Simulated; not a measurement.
# Br on W(100): change of the work function

Wanted: Δφ(θ) for Br/W(100), starting from the hollow site.

Calculated with an electronic-structure code; plane-wave DFT, PBE, built-in PAW.

### Step 1. Starting point

The cell holds 5 atoms: 5 W. Its edges and angles: a = 3.160 Å, b = 3.160 Å, c = 24.320 Å, α = 90.0°, β = 90.0°, γ = 90.0°. Vacuum lies along c.

### Step 2. The clean slab

The bare slab comes first, as the zero from which every change is counted. The two lowest layers are held at bulk places and the upper ones relax. The dipole correction removes the false field that a one-sided slab makes across the periodic vacuum, so each face gets a flat vacuum level of its own.

input.yaml

```yaml
crystal:
  lattice:
    - [3.16, 0.0, 0.0]
    - [0.0, 3.16, 0.0]
    - [0.0, 0.0, 24.32]
  atoms:
    - { symbol: W, position: [0.0, 0.0, 0.3700657895] }
    - { symbol: W, position: [0.5, 0.5, 0.4350328947] }
    - { symbol: W, position: [0.0, 0.0, 0.5] }
    - { symbol: W, position: [0.5, 0.5, 0.5649671053] }
    - { symbol: W, position: [0.0, 0.0, 0.6299342105] }
kpoints:
  mp_grid: { grid: [12, 12, 1] }
hamiltonian:
  xc: pbe
scf:
  occupations: { method: fermi_dirac, width: 0.1 }
  convergence: { dr2_threshold: 1.0e-08 }
efield:
  axis: 3
  dipole_correction: true
  ramp_position: 0.97
  ramp_width: 0.06
relax:
  f_tol: 0.02
  max_steps: 60
  constraints: [{ sites: [0, 1] }]
output:
  write_potential: true
  write_density: true
  volumetric_format: npy
```

Launch:

```console
> dft run input.yaml --threads 4 --pin off --max-ram 16384MiB --backend cpu --events-out ev --progress --plain --runs-dir out
```

Numbers of over 12 decimals in the logs are rounded to 6 here.

What it wrote:

```text
Engine: dft, aarch64-unknown-linux-gnu
Pseudopotentials: kind: paw
Pseudopotential: W, paw, valence charge 14, recommended cutoff 420 eV (normal), W.paw
Functional definition: PBE
  parameter kappa = 0.804
  parameter beta = 0.066725
  exchange = pbe_x(kappa = kappa, mu = beta*pi^2/3)
  correlation = pbe_c(beta = beta)
Crystal: 5 atoms, lattice volume = 242.850 Å³
Basis set: ecut = 420 eV, 4785 PW (Γ), exchange–correlation on 48×48×360 points (8 copies of the dense FFT grid, shifted against one another)
Bands: 42, of which v1, the nominal top of the filled ones, is band 35 counted from 1 (34 counted from 0)
Symmetry: 8 space group operations
k-points: 28 of 144
Non-local potential: W, projectors of the file, l = 0: 3, l = 1: 2, l = 2: 2, l = 3: 1
PAW form: soft (Blöchl's): semilocal exchange-correlation on the pseudo side does not see the compensation charge
PAW one-centre angular grid: W, 590 points (default); XC on 64 Gauss nodes
Initial density: superposition of atomic densities (neutral atoms: chi_scale 0, normalization atom), corrected by the library's trained network
Initial wavefunctions: pseudopotential atomic-orbital guess
Functional: x = pbe(κ = 0.804, μ = 0.219515), c = pbe(β = 0.066725)
SCF iter   1: F=—  HF=-51918.951096 eV  |F-HF|=—  |Δ(HF+E_count)|=         —  Δρ=5.95e-3  dr2=2.55e-1  ethr=1.77e-3  p=0.000 e·Å  D=6.81e-15 V/Å  ΔV_dip=-0.00 eV  dr2_dipole=1.36e-7  V_vac-E_F(+/−)=4.35/4.35 eV  ⟨swp⟩=8.6  Hψ=5700  notcnv=0
efield: sawtooth ramp at fractional position 0.9700 (set: `efield.ramp_position`, or a place that a band, a saddle search or an elastic batch's reference lends), width 0.0600; the density the first Hamiltonian is built on has a dipole p = 0.000 e·Å; the dipole correction subtracts the counter field D = 6.81e-15 V/Å, which shifts the + side's vacuum level by -0.00 eV against the − side's; the planar-averaged density in the ramp window peaks in size at 1.3e-5 e/Å³
preconditioner: auto → LDOS  [metal: Δε(μ)=0.012 eV  Ē_g=4.218 eV  σ=0.100 eV  W_gap=0.03  n_scr=44 (ndim 8)  ℏωp=13.1 eV  f_vac=0.578  D(μ)=6.08/eV (n_scr^D=36)  β→1.0]
SCF iter   2: F=—  HF=-51918.934199 eV  |F-HF|=—  |Δ(HF+E_count)|=   1.69e-2  Δρ=4.40e-3  dr2=1.09e-1  ethr=3.64e-4  p=0.000 e·Å  D=4.17e-6 V/Å  ΔV_dip=-0.00 eV  dr2_dipole=3.08e-7  V_vac-E_F(+/−)=4.26/4.26 eV  ⟨swp⟩=2.3  Hψ=2028  notcnv=0
SCF iter   3: F=—  HF=-51918.923002 eV  |F-HF|=—  |Δ(HF+E_count)|=   1.12e-2  Δρ=1.09e-3  dr2=7.42e-3  ethr=1.56e-4  p=0.000 e·Å  D=2.29e-6 V/Å  ΔV_dip=-0.00 eV  dr2_dipole=1.82e-8  V_vac-E_F(+/−)=4.26/4.26 eV  ⟨swp⟩=2.0  Hψ=1782  notcnv=0
SCF iter   4: F=—  HF=-51918.923165 eV  |F-HF|=—  |Δ(HF+E_count)|=   1.63e-4  Δρ=3.17e-4  dr2=3.30e-4  ethr=1.06e-5  p=0.000 e·Å  D=1.72e-6 V/Å  ΔV_dip=-0.00 eV  dr2_dipole=1.10e-9  V_vac-E_F(+/−)=4.24/4.24 eV  ⟨swp⟩=2.3  Hψ=1596  notcnv=0
SCF iter   5: F=—  HF=-51918.923261 eV  |F-HF|=—  |Δ(HF+E_count)|=   9.64e-5  Δρ=1.24e-4  dr2=3.15e-5  ethr=4.72e-7  p=0.000 e·Å  D=1.00e-6 V/Å  ΔV_dip=-0.00 eV  dr2_dipole=1.38e-10  V_vac-E_F(+/−)=4.23/4.23 eV  ⟨swp⟩=3.1  Hψ=2006  notcnv=0
SCF iter   6: F=—  HF=-51918.923293 eV  |F-HF|=—  |Δ(HF+E_count)|=   3.16e-5  Δρ=4.17e-5  dr2=4.78e-6  ethr=4.50e-8  p=0.000 e·Å  D=1.96e-7 V/Å  ΔV_dip=-0.00 eV  dr2_dipole=5.97e-16  V_vac-E_F(+/−)=4.23/4.23 eV  ⟨swp⟩=2.6  Hψ=2033  notcnv=0
SCF iter   7: F=—  HF=-51918.923579 eV  |F-HF|=—  |Δ(HF+E_count)|=   2.87e-4  Δρ=1.09e-5  dr2=2.41e-7  ethr=6.83e-9  p=0.000 e·Å  D=5.72e-8 V/Å  ΔV_dip=-0.00 eV  dr2_dipole=9.73e-12  V_vac-E_F(+/−)=4.23/4.23 eV  ⟨swp⟩=3.0  Hψ=2273  notcnv=0
SCF iter   8: F=—  HF=-51918.923580 eV  |F-HF|=—  |Δ(HF+E_count)|=   8.23e-7  Δρ=2.94e-6  dr2=3.54e-8  ethr=3.44e-10  p=-0.000 e·Å  D=-2.19e-9 V/Å  ΔV_dip=0.00 eV  dr2_dipole=1.09e-13  V_vac-E_F(+/−)=4.23/4.23 eV  ⟨swp⟩=3.1  Hψ=2343  notcnv=0
SCF iter   9: F=-51918.923580 eV  HF=-51918.923580 eV  |F-HF|=8.37e-9  |Δ(HF+E_count)|=   5.98e-8  Δρ=8.67e-7  dr2=5.35e-9  ethr=1.43e-11  p=-0.000 e·Å  D=-1.94e-8 V/Å  ΔV_dip=0.00 eV  dr2_dipole=1.47e-12  V_vac-E_F(+/−)=4.23/4.23 eV  ⟨swp⟩=11.4  Hψ=8999  notcnv=0
SCF 1 converged in 9 iterations: F = -51918.923580 eV  dr2 = 5.35e-9
  greatest PAW one-centre occupation: 1.000 electrons in one spin orbital (limit 2), on the W atom at site 0 (counted from 0), in its partial waves of l = 0
relax step   1: F+E_penalty+E_count = -51918.92358024 eV  Δ(F+E_penalty+E_count) = +0.000e0 eV  max|allowed force component| = 1.592e0 eV/Å  Δτ_max = 0.0000 Å  (9 SCF iters, accepted)
Initial density: handed on by an earlier stage of this run
Initial wavefunctions: those handed on with the density
SCF iter   1: F=—  HF=-51918.860680 eV  |F-HF|=—  |Δ(HF+E_count)|=         —  Δρ=1.54e-2  dr2=6.16e0  ethr=3.10e-3  p=-0.000 e·Å  D=-1.58e-7 V/Å  ΔV_dip=0.00 eV  dr2_dipole=1.87e0  V_vac-E_F(+/−)=4.30/4.30 eV  ⟨swp⟩=6.5  Hψ=3751  notcnv=0
efield: sawtooth ramp at fractional position 0.9700 (set: `efield.ramp_position`, or a place that a band, a saddle search or an elastic batch's reference lends), width 0.0600; the density the first Hamiltonian is built on has a dipole p = -0.000 e·Å; the dipole correction subtracts the counter field D = -1.58e-7 V/Å, which shifts the + side's vacuum level by +0.00 eV against the − side's; the planar-averaged density in the ramp window peaks in size at 1.5e-6 e/Å³
preconditioner: auto → LDOS  [metal: Δε(μ)=0.006 eV  Ē_g=4.379 eV  σ=0.100 eV  W_gap=0.01  n_scr=44 (ndim 8)  ℏωp=13.1 eV  f_vac=0.587  D(μ)=5.24/eV (n_scr^D=14)  β→1.0]
SCF iter   2: F=—  HF=-51918.713984 eV  |F-HF|=—  |Δ(HF+E_count)|=   1.47e-1  Δρ=5.16e-3  dr2=4.47e-1  ethr=3.10e-3  p=0.010 e·Å  D=7.11e-3 V/Å  ΔV_dip=-0.17 eV  dr2_dipole=4.53e-2  V_vac-E_F(+/−)=4.02/4.20 eV  ⟨swp⟩=2.5  Hψ=1825  notcnv=0
SCF iter   3: F=—  HF=-51918.691290 eV  |F-HF|=—  |Δ(HF+E_count)|=   2.27e-2  Δρ=2.17e-3  dr2=7.74e-2  ethr=6.38e-4  p=0.001 e·Å  D=9.34e-4 V/Å  ΔV_dip=-0.02 eV  dr2_dipole=4.37e-3  V_vac-E_F(+/−)=4.21/4.23 eV  ⟨swp⟩=2.5  Hψ=1825  notcnv=0
SCF iter   4: F=—  HF=-51918.684666 eV  |F-HF|=—  |Δ(HF+E_count)|=   6.62e-3  Δρ=4.62e-4  dr2=2.96e-3  ethr=1.11e-4  p=0.004 e·Å  D=2.87e-3 V/Å  ΔV_dip=-0.07 eV  dr2_dipole=7.96e-4  V_vac-E_F(+/−)=4.16/4.23 eV  ⟨swp⟩=2.2  Hψ=1741  notcnv=0
SCF iter   5: F=—  HF=-51918.684365 eV  |F-HF|=—  |Δ(HF+E_count)|=   3.01e-4  Δρ=1.49e-4  dr2=1.60e-4  ethr=4.23e-6  p=0.004 e·Å  D=3.15e-3 V/Å  ΔV_dip=-0.08 eV  dr2_dipole=3.00e-6  V_vac-E_F(+/−)=4.15/4.23 eV  ⟨swp⟩=2.4  Hψ=1933  notcnv=0
[...]
SCF iter   6: F=—  HF=-51919.034438 eV  |F-HF|=—  |Δ(HF+E_count)|=   2.45e-6  Δρ=3.86e-5  dr2=9.60e-6  ethr=8.13e-8  p=0.007 e·Å  D=5.01e-3 V/Å  ΔV_dip=-0.12 eV  dr2_dipole=2.38e-6  V_vac-E_F(+/−)=4.13/4.25 eV  ⟨swp⟩=2.0  Hψ=1754  notcnv=0
SCF iter   7: F=—  HF=-51919.034732 eV  |F-HF|=—  |Δ(HF+E_count)|=   2.94e-4  Δρ=1.68e-5  dr2=1.14e-6  ethr=1.37e-8  p=0.006 e·Å  D=4.83e-3 V/Å  ΔV_dip=-0.12 eV  dr2_dipole=2.79e-7  V_vac-E_F(+/−)=4.13/4.25 eV  ⟨swp⟩=2.3  Hψ=1674  notcnv=0
SCF iter   8: F=—  HF=-51919.034732 eV  |F-HF|=—  |Δ(HF+E_count)|=   3.20e-7  Δρ=6.21e-6  dr2=1.03e-7  ethr=1.62e-9  p=0.006 e·Å  D=4.79e-3 V/Å  ΔV_dip=-0.12 eV  dr2_dipole=1.66e-10  V_vac-E_F(+/−)=4.13/4.25 eV  ⟨swp⟩=2.5  Hψ=1992  notcnv=0
SCF iter   9: F=—  HF=-51919.034733 eV  |F-HF|=—  |Δ(HF+E_count)|=   1.32e-7  Δρ=2.55e-6  dr2=3.68e-8  ethr=1.43e-11  p=0.006 e·Å  D=4.77e-3 V/Å  ΔV_dip=-0.12 eV  dr2_dipole=6.24e-10  V_vac-E_F(+/−)=4.13/4.25 eV  ⟨swp⟩=12.2  Hψ=9836  notcnv=0
SCF iter  10: F=-51919.034733 eV  HF=-51919.034733 eV  |F-HF|=8.15e-9  |Δ(HF+E_count)|=   8.21e-9  Δρ=7.82e-7  dr2=2.91e-9  ethr=1.43e-11  p=0.006 e·Å  D=4.77e-3 V/Å  ΔV_dip=-0.12 eV  dr2_dipole=2.47e-11  V_vac-E_F(+/−)=4.13/4.25 eV  ⟨swp⟩=9.2  Hψ=8766  notcnv=0
SCF 3 converged in 10 iterations: F = -51919.034733 eV  dr2 = 2.91e-9
relax step   3: F+E_penalty+E_count = -51919.03473260 eV  Δ(F+E_penalty+E_count) = -1.112e-1 eV  max|allowed force component| = 2.016e-1 eV/Å  Δτ_max = 0.0990 Å  (10 SCF iters, accepted)
SCF iter   1: F=—  HF=-51919.036582 eV  |F-HF|=—  |Δ(HF+E_count)|=         —  Δρ=7.31e-4  dr2=7.74e-3  ethr=3.62e-4  p=0.006 e·Å  D=4.77e-3 V/Å  ΔV_dip=-0.12 eV  dr2_dipole=1.41e-3  V_vac-E_F(+/−)=4.13/4.25 eV  ⟨swp⟩=1.9  Hψ=1723  notcnv=0
efield: sawtooth ramp at fractional position 0.9700 (set: `efield.ramp_position`, or a place that a band, a saddle search or an elastic batch's reference lends), width 0.0600; the density the first Hamiltonian is built on has a dipole p = 0.006 e·Å; the dipole correction subtracts the counter field D = 4.77e-3 V/Å, which shifts the + side's vacuum level by -0.12 eV against the − side's; the planar-averaged density in the ramp window peaks in size at 2.1e-6 e/Å³
preconditioner: auto → LDOS  [metal: Δε(μ)=0.017 eV  Ē_g=4.256 eV  σ=0.100 eV  W_gap=0.04  n_scr=44 (ndim 8)  ℏωp=13.1 eV  f_vac=0.581  D(μ)=6.09/eV (n_scr^D=36)  β→1.0]
SCF iter   2: F=—  HF=-51919.036463 eV  |F-HF|=—  |Δ(HF+E_count)|=   1.19e-4  Δρ=4.41e-4  dr2=2.28e-3  ethr=1.11e-5  p=0.006 e·Å  D=4.44e-3 V/Å  ΔV_dip=-0.11 eV  dr2_dipole=2.62e-5  V_vac-E_F(+/−)=4.14/4.25 eV  ⟨swp⟩=2.0  Hψ=1771  notcnv=0
SCF iter   3: F=—  HF=-51919.036284 eV  |F-HF|=—  |Δ(HF+E_count)|=   1.79e-4  Δρ=1.27e-4  dr2=1.73e-4  ethr=3.26e-6  p=0.006 e·Å  D=4.65e-3 V/Å  ΔV_dip=-0.11 eV  dr2_dipole=2.42e-8  V_vac-E_F(+/−)=4.14/4.25 eV  ⟨swp⟩=2.1  Hψ=1634  notcnv=0
SCF iter   4: F=—  HF=-51919.036259 eV  |F-HF|=—  |Δ(HF+E_count)|=   2.49e-5  Δρ=2.81e-5  dr2=2.75e-6  ethr=2.47e-7  p=0.006 e·Å  D=4.59e-3 V/Å  ΔV_dip=-0.11 eV  dr2_dipole=2.07e-8  V_vac-E_F(+/−)=4.14/4.25 eV  ⟨swp⟩=3.1  Hψ=1945  notcnv=0
SCF iter   5: F=—  HF=-51919.036537 eV  |F-HF|=—  |Δ(HF+E_count)|=   2.78e-4  Δρ=1.20e-5  dr2=5.50e-7  ethr=3.93e-9  p=0.006 e·Å  D=4.56e-3 V/Å  ΔV_dip=-0.11 eV  dr2_dipole=7.15e-9  V_vac-E_F(+/−)=4.14/4.25 eV  ⟨swp⟩=2.9  Hψ=2276  notcnv=0
SCF iter   6: F=—  HF=-51919.036538 eV  |F-HF|=—  |Δ(HF+E_count)|=   4.48e-7  Δρ=5.04e-6  dr2=1.34e-7  ethr=7.85e-10  p=0.006 e·Å  D=4.56e-3 V/Å  ΔV_dip=-0.11 eV  dr2_dipole=2.24e-9  V_vac-E_F(+/−)=4.14/4.25 eV  ⟨swp⟩=2.3  Hψ=1805  notcnv=0
SCF iter   7: F=—  HF=-51919.036538 eV  |F-HF|=—  |Δ(HF+E_count)|=   1.56e-7  Δρ=1.69e-6  dr2=1.86e-8  ethr=1.91e-10  p=0.006 e·Å  D=4.56e-3 V/Å  ΔV_dip=-0.11 eV  dr2_dipole=2.72e-10  V_vac-E_F(+/−)=4.14/4.25 eV  ⟨swp⟩=2.4  Hψ=1669  notcnv=0
SCF iter   8: F=-51919.036538 eV  HF=-51919.036538 eV  |F-HF|=9.17e-10  |Δ(HF+E_count)|=   2.06e-8  Δρ=2.85e-7  dr2=4.76e-10  ethr=1.43e-11  p=0.006 e·Å  D=4.56e-3 V/Å  ΔV_dip=-0.11 eV  dr2_dipole=4.89e-11  V_vac-E_F(+/−)=4.14/4.25 eV  ⟨swp⟩=11.2  Hψ=8810  notcnv=0
SCF 4 converged in 8 iterations: F = -51919.036538 eV  dr2 = 4.76e-10
relax step   4: F+E_penalty+E_count = -51919.03653794 eV  Δ(F+E_penalty+E_count) = -1.805e-3 eV  max|allowed force component| = 1.013e-2 eV/Å  Δτ_max = 0.0132 Å  (8 SCF iters, accepted)
NSCF: frozen V_eff on 28 k-points
the band table was solved once a step of the walk had ended and its energy, with any forces and stress, was formed, with the checks that follow a solve (5706 applications of the Hamiltonian). They found nothing against the state; the energy, forces and stress were not computed again (output.eigenvalues in the input reference)
WARN: The output density's exchange-correlation potential varies sharply where the density is thin. Do not read a vacuum level from v_tot or v_xc, or from such a field of the output density. On a cell that repeats whose density bears no net charge and no dipole along the vacuum's axis use v_es (v_loc + v_h of the components); under efield.dipole_correction with no amplitude use v_es + v_field, which holds any externa [...]
SCF converged after 8 iterations
Free energy (F): -51919.036538 eV
Harris-Foulkes:  -51919.036538 eV  (|F-HF|=9.17e-10)
Internal energy: -51918.841452 eV  (E = F + TS)
E sigma→0 (E₀):  -51918.938995 eV
Entropy (-TS):   -0.195086 eV (-39.017 meV/atom)
Fermi energy:    4.625999 eV
Dipole field:    D = 0.004553 V/Å  (p = 0.006111 e·Å, saw-weighted, corrected)
Work function:   Φ+ = 4.1402 eV   Φ− = 4.2509 eV
Levels:          The Fermi level and band energies are counted from a zero that moves with the ramp; work functions are not
--- Per-component energies (eV) ---
  E_band       = -1645.874117
  E_kinetic    = 2239.392053
  E_local      = -86026.431704  (includes V_loc(G=0)·N_el)
  E_nonlocal   = 8.030762
  E_hartree    = 41971.393780
  E_xc         = -1327.462600
  E_vxc        = -1184.410986  (∫ρ·V_xc dr)
  E_paw        = -42812.968297  (= ΣΔE_a)
  E_vpaw       = -625.239658  (= ΣTr[D̂ρ^β])
  E_aug_tail   = -0.000292  (compensation charges beyond the density's cutoff)
  E_efield     = 0.000014  (sawtooth field / dipole correction)
  E_vefield    = 0.001484  (∫n·V_field dr)
  E_ewald      = 34029.204834
  E_smearing   = -0.195086  (= −TS)
  E_closure    = -0.000000  (closes the sum)
  Σ components = -51919.036538   (vs F -51919.036538, Δ=0.00e0)
--- Forces (eV/Å), atoms counted from 1 ---
  atom   1  W      0.00000000    -0.00000000     1.17619827
  atom   2  W     -0.00000000     0.00000000    -1.16365842
  atom   3  W      0.00000000     0.00000000     0.00643896
  atom   4  W     -0.00000000     0.00000000    -0.00883341
  atom   5  W     -0.00000000     0.00000000    -0.01013391
  max |Σ_I F_I| component: 1.15e-5 eV/Å
--- Band table (eV; the first three rows and the last of 28) ---
  k-point 0: bands = [... 31 lower, 3.9668, 3.9668, 4.2629, 4.3964, 4.5526, 4.7209, 4.7256, 4.7256, ... 3 higher]
  k-point 1: bands = [... 31 lower, 3.9951, 4.0760, 4.0848, 4.3099, 4.4402, 4.6657, 5.2346, 5.2855, ... 3 higher]
  k-point 2: bands = [... 31 lower, 3.8308, 3.8974, 3.9275, 4.0569, 4.7980, 5.0730, 5.4757, 5.6383, ... 3 higher]
  k-point 27: bands = [... 31 lower, 3.6812, 3.6812, 6.3929, 6.3929, 6.4506, 6.5904, 7.0051, 7.0051, ... 3 higher]
--- Relaxed structure (4 steps of the walk, 3 accepted, 0 SCFs on fresh bases) ---
  F+E_penalty+E_count = -51919.03653794 eV   max|allowed force component| = 1.013e-2 eV/Å
  atoms:
    - { symbol: W, position: [0.0, 0.0, 0.3700657895] }
    - { symbol: W, position: [0.500000, 0.500000, 0.435033] }
    - { symbol: W, position: [0, 0, 0.499966] }
    - { symbol: W, position: [0.500000, 0.500000, 0.567590] }
    - { symbol: W, position: [-5.274927382685451e-18, 0, 0.626407] }
```

Run time: 29 s. Hardware: 4 threads of Arm Neoverse V1, shared host; peak memory 0.63 GiB; 1.9 min of CPU time.

Relaxation path:

```tsv
step	energy less that of the first step (eV)	largest force component (eV/Å)
1	0.0000	1.5923
2	0.2389	2.9711
3	-0.1112	0.2016
4	-0.1130	0.0101
```

Relaxation step 2 was tried and not accepted.

The run keeps the 8 symmetry operations that it works with, so distortions that break them were not tested.

The atoms that moved most (Å):

```tsv
atom	dx	dy	dz	length
W5	0.000	0.000	-0.086	0.086
W4	0.000	0.000	0.064	0.064
```

Final coordinates:

```cif
data_structure
_symmetry_space_group_name_H-M 'P 1'
_symmetry_Int_Tables_number 1
_cell_length_a 3.1600
_cell_length_b 3.1600
_cell_length_c 24.3200
_cell_angle_alpha 90.000
_cell_angle_beta 90.000
_cell_angle_gamma 90.000
_cell_volume 242.85
loop_
_atom_site_label
_atom_site_type_symbol
_atom_site_fract_x
_atom_site_fract_y
_atom_site_fract_z
_atom_site_occupancy
W1 W 0.00000 0.00000 0.37007 1
W2 W 0.50000 0.50000 0.43503 1
W3 W 0.00000 0.00000 0.49997 1
W4 W 0.50000 0.50000 0.56759 1
W5 W 0.00000 0.00000 0.62641 1
```

This step gave:

| Item | Value |
| --- | --- |
| energy at zero smearing | -51918.9390 eV |
| work function, upper face | 4.140 eV |
| work function, lower face | 4.251 eV |
| dipole along the normal | 0.006111 e·Å |
| step between the vacuum levels | -0.1107 eV |

Running mean over 1.58 Å of the planar mean; the ramp of the sawtooth is left out. Table of electron's electrostatic potential energy less the Fermi level by z:

```tsv
z (Å)	electron's electrostatic potential energy less the Fermi level (eV)
3	4.25
4	4.25
5	4.24
6	4.16
7	3.41
8	-2.58
9	-11.3
10	-12.4
11	-12.6
12	-12.6
13	-12.0
14	-13.4
15	-13.0
16	-5.21
17	2.77
18	3.99
19	4.12
20	4.14
21	4.14
```

The relaxation took 4 steps and lowered the energy by 0.11 eV; the largest force on the free atoms ends at 0.010 eV/Å.

The work function of the upper face is 4.14 eV.

(Continued in part 2 of 4.)

[Logs are printed without paths, hosts, clocks, repeated set-up lines and the standing remarks that a program may print on its own settings, such as how far it seeks lower states.]

[Hosts, paths, dates, database ids (printed as entryN), source tags and the programs' standing remarks are cut or masked in the printed files.]

[Maps of the electrostatic potential energy from the program leave out the sawtooth potential of an applied field or a dipole correction, so their vacuum need not be flat; planar profiles and work functions include it.]
